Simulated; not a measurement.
Entries from a set of simulations; values are calculated unless marked as measured.

AgGeI3: relaxing a made-up structure. Symmetry: R3m, No. 160, trigonal system. The conventional cell has a = 8.805 Å, b = 8.805 Å, c = 11.549 Å, α = 90.00°, β = 90.00°, γ = 120.00°. I has 1 Ge at 2.72 Å and 1 Ag at 2.80 Å nearest. Nearest to Ag lie 1 Ge at 2.78 Å and 3 I at 2.80 Å. Ge has 3 I at 2.72 Å and 1 Ag at 2.78 Å nearest. Farther neighbours and most contacts between anions are not listed. The calculation used DFT, r2SCAN, plane-wave PAW, files of the set soft_1, scalar-relativistic, no spin, cell and ions relaxed at zero pressure; PAW set soft_1 (and 1 further level or step), with cutoff 500 eV, 5×5×5 k-mesh, Fermi-Dirac occupations, smearing width 0.05 eV, PAW set soft 1 in one of its runs. The space group, relaxed is R3m, the conventional cell is a = 8.805, b = 8.805, c = 11.549 Å; α = 90.0°, β = 90.0°, γ = 120.0° and the volume per atom is 51.70 Å³ (guess 38.26). It took 2 runs, 76 s in all on 4 threads of AMD EPYC 9R45 (Zen 5), shared host (the runs of this entry). AgGeI3 relaxes to R3m with a = 8.805, b = 8.805 and c = 11.549 Å. The guessed volume was 26 % too small. Spin-orbit coupling is left out, which can matter for elements this heavy. The runs have no spin, and magnetism wasn't tested.

```xyz
5
Lattice="4.4027 2.5419 3.8497 -4.4027 2.5419 3.8497 0.0000 -5.0838 3.8497" Properties=species:S:1:pos:R:3 pbc="T T T"
I     2.0018   -1.1557    4.6565
I     0.0000    2.3114    4.6565
I    -2.0018   -1.1557    4.6565
Ag    0.0000    0.0000   -2.6816
Ge    0.0000    0.0000    6.0894
```

[Logs are printed without paths, hosts, clocks, repeated set-up lines and the standing remarks that a program may print on its own settings, such as how far it seeks lower states.]

[Hosts, paths, dates, database ids (printed as entryN), source tags and the programs' standing remarks are cut or masked in the printed files.]
